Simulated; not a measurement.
# (GaSb)2(CuI)2 [001] superlattice, started as zinc blende: phonon inputs changed, part 2 of 2

Wanted: the effect of changed and faulty phonon settings on (GaSb)2(CuI)2 [001] superlattice, started as zinc blende.

DFT PBEsol, scalar-relativistic, plane waves, PAW.

So far. Step 2 (Zone-centre response): Before it was imposed, the acoustic sum rule was missed by 1.2e-4 eV/Å². Small misses are needed for a sound result but don't prove that mesh and cutoff are converged. The lowest optical mode is real, 31.6 cm⁻¹.

The structure was built from a prototype and need not be the compound's stable phase.

### Step 4. Test: a typed displacement of 0.002 Å

The change under test: a typed displacement of 0.002 Å. A short step drowns in force noise and a long one picks up anharmonic terms. Against the base run the input also has finite displacements, to which this key belongs, in place of linear response, in the unit cell.

File input.yaml:

```yaml
crystal:
  lattice:
    - [3.0426721931, 3.0426721931, 0.0]
    - [-3.0810272933, 3.0810272933, 0.0]
    - [0.0, 0.0, 12.0515934325]
  atoms:
    - { symbol: Cu, position: [0.0, 0.0, 0.4902586642] }
    - { symbol: Cu, position: [0.5, 0.5, 0.7360088265] }
    - { symbol: Ga, position: [0.0, 0.0, 0.0090984255] }
    - { symbol: Ga, position: [0.5, 0.5, 0.2633571421] }
    - { symbol: I, position: [0.5, 0.0, 0.6236895614] }
    - { symbol: I, position: [0.0, 0.5, 0.8598111458] }
    - { symbol: Sb, position: [0.5, 0.0, 0.1313659993] }
    - { symbol: Sb, position: [0.0, 0.5, 0.3864102352] }
kpoints:
  mp_grid: { grid: [8, 8, 4] }
hamiltonian:
  xc: pbesol
scf:
  occupations: { method: methfessel_paxton, width: 0.2 }
output:
  eigenvalues: true
phonons:
  method: fd
  supercell: [1, 1, 1]
  amplitude: 0.002
```

The run is started by

```
$ dft run input.yaml --threads 8 --pin off --max-ram 14336MiB --backend cpu --events-out ev --progress --plain --runs-dir out
```

Numbers of over 12 decimals in the logs are rounded to 6 here.

The program printed:

```text
Engine: dft, x86_64-unknown-linux-gnu
Pseudopotentials: kind: paw
Pseudopotential: Cu, paw, valence charge 19, recommended cutoff 420 eV (normal), Cu.paw
Pseudopotential: Ga, paw, valence charge 13, recommended cutoff 420 eV (normal), Ga.paw
Pseudopotential: I, paw, valence charge 17, recommended cutoff 420 eV (normal), I.paw
Pseudopotential: Sb, paw, valence charge 15, recommended cutoff 420 eV (normal), Sb.paw
Functional definition: PBEsol
  exchange = pbesol_x
  correlation = pbesol_c
Crystal: 8 atoms, lattice volume = 225.957 Å³
Basis set: ecut = 420 eV, 4405 PW (Γ), exchange–correlation on 60×60×162 points (8 copies of the dense FFT grid, shifted against one another)
Bands: 77, of which v1, the nominal top of the filled ones, is band 64 counted from 1 (63 counted from 0)
Symmetry: 4 space group operations
k-points: 75 of 256 (time reversal used)
Non-local potential: Cu, projectors of the file, l = 0: 3, l = 1: 2, l = 2: 3, l = 3: 1
Non-local potential: Ga, projectors of the file, l = 0: 2, l = 1: 2, l = 2: 3, l = 3: 1
Non-local potential: I, projectors of the file, l = 0: 2, l = 1: 2, l = 2: 2, l = 3: 2
Non-local potential: Sb, projectors of the file, l = 0: 2, l = 1: 2, l = 2: 2, l = 3: 2
PAW form: soft (Blöchl's): semilocal exchange-correlation on the pseudo side does not see the compensation charge
PAW frozen core: Cu, regenerated for the run's functional, and the local potential with it (the file was generated under x = pbe(κ = 0.804, μ = 0.219515), c = pbe(β = 0.066725))
PAW frozen core: Ga, regenerated for the run's functional, and the local potential with it (the file was generated under x = pbe(κ = 0.804, μ = 0.219515), c = pbe(β = 0.066725))
PAW frozen core: I, regenerated for the run's functional, and the local potential with it (the file was generated under x = pbe(κ = 0.804, μ = 0.219515), c = pbe(β = 0.066725))
PAW frozen core: Sb, regenerated for the run's functional, and the local potential with it (the file was generated under x = pbe(κ = 0.804, μ = 0.219515), c = pbe(β = 0.066725))
PAW one-centre angular grid: Cu, 590 points (default); XC on 64 Gauss nodes
PAW one-centre angular grid: Ga, 590 points (default); XC on 64 Gauss nodes
PAW one-centre angular grid: I, 590 points (default); XC on 64 Gauss nodes
PAW one-centre angular grid: Sb, 590 points (default); XC on 64 Gauss nodes
Initial density: superposition of atomic densities (neutral atoms: chi_scale 0, normalization atom), corrected by the library's trained network
Initial wavefunctions: pseudopotential atomic-orbital guess
Functional: x = pbesol(κ = 0.804, μ = 0.123457), c = pbesol(β = 0.046)
SCF iter   1: F=—  HF=-48344.609337 eV  |F-HF|=—  |Δ(HF+E_count)|=         —  Δρ=5.77e-3  dr2=1.03e-1  ethr=1.77e-3  ⟨swp⟩=7.4  Hψ=23036  notcnv=0
preconditioner: auto → LDOS  [metal: Δε(μ)=0.005 eV  Ē_g=11.090 eV  σ=0.200 eV  W_gap=0.02  n_scr=56 (ndim 8)  ℏωp=21.0 eV  f_vac=0.125  D(μ)=1.56/eV (n_scr^D=4)  β→1.0]
SCF iter   2: F=—  HF=-48344.675103 eV  |F-HF|=—  |Δ(HF+E_count)|=   6.58e-2  S|Δr|=    0.00e0  Δρ=1.54e-2  dr2=3.51e-1  ethr=8.07e-5  ⟨swp⟩=2.0  Hψ=12051  notcnv=0  defer=329
SCF iter   3: F=—  HF=-48344.605657 eV  |F-HF|=—  |Δ(HF+E_count)|=   6.94e-2  S|Δr|=    0.00e0  Δρ=7.19e-3  dr2=8.91e-2  ethr=8.07e-5  ⟨swp⟩=2.4  Hψ=10852  notcnv=0  defer=329
SCF iter   4: F=—  HF=-48344.588666 eV  |F-HF|=—  |Δ(HF+E_count)|=   1.70e-2  S|Δr|=    0.00e0  Δρ=1.69e-3  dr2=4.48e-3  ethr=6.96e-5  ⟨swp⟩=2.0  Hψ=7645  notcnv=0  defer=1
SCF iter   5: F=—  HF=-48344.587902 eV  |F-HF|=—  |Δ(HF+E_count)|=   7.63e-4  S|Δr|=    0.00e0  Δρ=4.75e-4  dr2=3.53e-4  ethr=3.50e-6  ⟨swp⟩=2.0  Hψ=9844  notcnv=0  defer=1
SCF iter   6: F=—  HF=-48344.587857 eV  |F-HF|=—  |Δ(HF+E_count)|=   4.56e-5  S|Δr|=    0.00e0  Δρ=1.17e-4  dr2=4.24e-5  ethr=2.76e-7  ⟨swp⟩=2.2  Hψ=7403  notcnv=0  defer=1
SCF iter   7: F=—  HF=-48344.587851 eV  |F-HF|=—  |Δ(HF+E_count)|=   5.52e-6  S|Δr|=    0.00e0  Δρ=2.90e-5  dr2=3.72e-6  ethr=3.31e-8  ⟨swp⟩=2.0  Hψ=8113  notcnv=0  defer=1
SCF iter   8: F=—  HF=-48344.587892 eV  |F-HF|=—  |Δ(HF+E_count)|=   4.13e-5  S|Δr|=    0.00e0  Δρ=1.12e-5  dr2=5.08e-7  ethr=2.91e-9  ⟨swp⟩=2.0  Hψ=8132  notcnv=0  defer=1
SCF iter   9: F=—  HF=-48344.587892 eV  |F-HF|=—  |Δ(HF+E_count)|=   1.35e-7  S|Δr|=    0.00e0  Δρ=4.40e-6  dr2=1.16e-7  ethr=3.97e-10  ⟨swp⟩=2.0  Hψ=8528  notcnv=0  defer=1
SCF iter  10: F=—  HF=-48344.587892 eV  |F-HF|=—  |Δ(HF+E_count)|=   6.55e-9  S|Δr|=    0.00e0  Δρ=1.87e-6  dr2=7.97e-9  ethr=9.09e-11  ⟨swp⟩=2.0  Hψ=8492  notcnv=0  defer=1
[...]
SCF 1 converged in 13 iterations: F = -48344.587892 eV  dr2 = 2.12e-11
[...]
Symmetry: 1 space group operations
k-points: 132 of 256 (time reversal used)
[...]
SCF 2 converged in 10 iterations: F = -48344.587880 eV  dr2 = 1.12e-12
[...]
SCF 3 converged in 5 iterations: F = -48344.587880 eV  dr2 = 3.08e-12
[...]
SCF 4 converged in 10 iterations: F = -48344.587885 eV  dr2 = 2.83e-13
[...]
SCF 5 converged in 5 iterations: F = -48344.587885 eV  dr2 = 2.41e-12
[...]
SCF 6 converged in 10 iterations: F = -48344.587876 eV  dr2 = 8.62e-13
[...]
SCF 7 converged in 6 iterations: F = -48344.587876 eV  dr2 = 1.82e-12
[...]
SCF 8 converged in 10 iterations: F = -48344.587885 eV  dr2 = 2.50e-12
[...]
SCF 9 converged in 6 iterations: F = -48344.587885 eV  dr2 = 1.96e-12
[...]
SCF 10 converged in 9 iterations: F = -48344.587877 eV  dr2 = 3.77e-12
[...]
SCF 11 converged in 6 iterations: F = -48344.587877 eV  dr2 = 3.54e-12
[...]
SCF 12 converged in 10 iterations: F = -48344.587884 eV  dr2 = 3.25e-12
[...]
SCF 13 converged in 5 iterations: F = -48344.587884 eV  dr2 = 3.23e-12
[...]
SCF 14 converged in 10 iterations: F = -48344.587878 eV  dr2 = 2.51e-12
```

Run time: 4 min. Hardware: 8 threads of Intel Xeon Platinum 8488C (Sapphire Rapids), shared host; peak memory 2.5 GiB.

The run was cut off at the time limit after its SCF cycle had converged; no result of it is taken.

The program's message: “Warning: RAYON”

### Step 5. Summary of results

- highest optical mode at the zone centre (no LO-TO term), base: 231 cm⁻¹
- lowest optical zone-centre mode, base: 31.6 cm⁻¹

In words: With field response on the run ended with an error: a field response asked of a metal. With a typed displacement of 0.002 Å the run was stopped at its time limit after 240 s, which says nothing on the setting. With no gap, or one that is small against the smearing, the frequencies hang on the k mesh and the smearing, most of all near Kohn anomalies. A semilocal functional can close a gap that the real compound would have, so the metallic treatment may be an artefact of the level. Spin-orbit coupling is left out, which can matter for the heavy elements here. The starting cell was built on a prototype and not taken from a measurement, so the phase need not exist. These are harmonic frequencies at zero temperature: anharmonic shifts, linewidths and thermal expansion are left out.

[Logs are printed without paths, hosts, clocks, repeated set-up lines and the standing remarks that a program may print on its own settings, such as how far it seeks lower states.]

[Hosts, paths, dates, database ids (printed as entryN), source tags and the programs' standing remarks are cut or masked in the printed files.]
